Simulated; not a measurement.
```json
{"subject": "CdCS3: relaxing a made-up structure", "lattice_ang": [[2.5929, 1.497, 4.4984], [-2.5929, 1.497, 4.4984], [0.0, -2.994, 4.4984]], "atoms": [["Cd", 1.0, 1.0, 1.0], ["S", 0.0, 0.0, 0.5], ["S", 0.0, 0.5, 1.0], ["S", 0.5, 0.0, 1.0], ["C", 0.5, 0.5, 0.5]], "method": "DFT, PBE, plane-wave PAW, files of the set soft_1, scalar-relativistic, no spin, cell and ions relaxed at zero pressure; PAW set soft_1 (and 1 further level or step)", "program": "unnamed code", "settings_of_one_run": "cutoff 420 eV, 6×6×6 k-mesh, Fermi-Dirac occupations, smearing width 0.05 eV, PAW set soft 1", "cost": "2 runs, 18 s in all on 4 threads of Intel Xeon at 2.60GHz (Ice Lake), shared host (the runs of this entry)", "notes": "Bands cross the Fermi level, so it is a metal or semimetal at this level.", "results": {"space_group_relaxed": "R-3m", "conventional_cell": "a = 5.186, b = 5.186, c = 13.495 Å; α = 90.0°, β = 90.0°, γ = 120.0°", "volume_per_atom": "20.95 Å³ (guess 19.44)"}}
```

[Logs are printed without paths, hosts, clocks, repeated set-up lines and the standing remarks that a program may print on its own settings, such as how far it seeks lower states.]

[Hosts, paths, dates, database ids (printed as entryN), source tags and the programs' standing remarks are cut or masked in the printed files.]
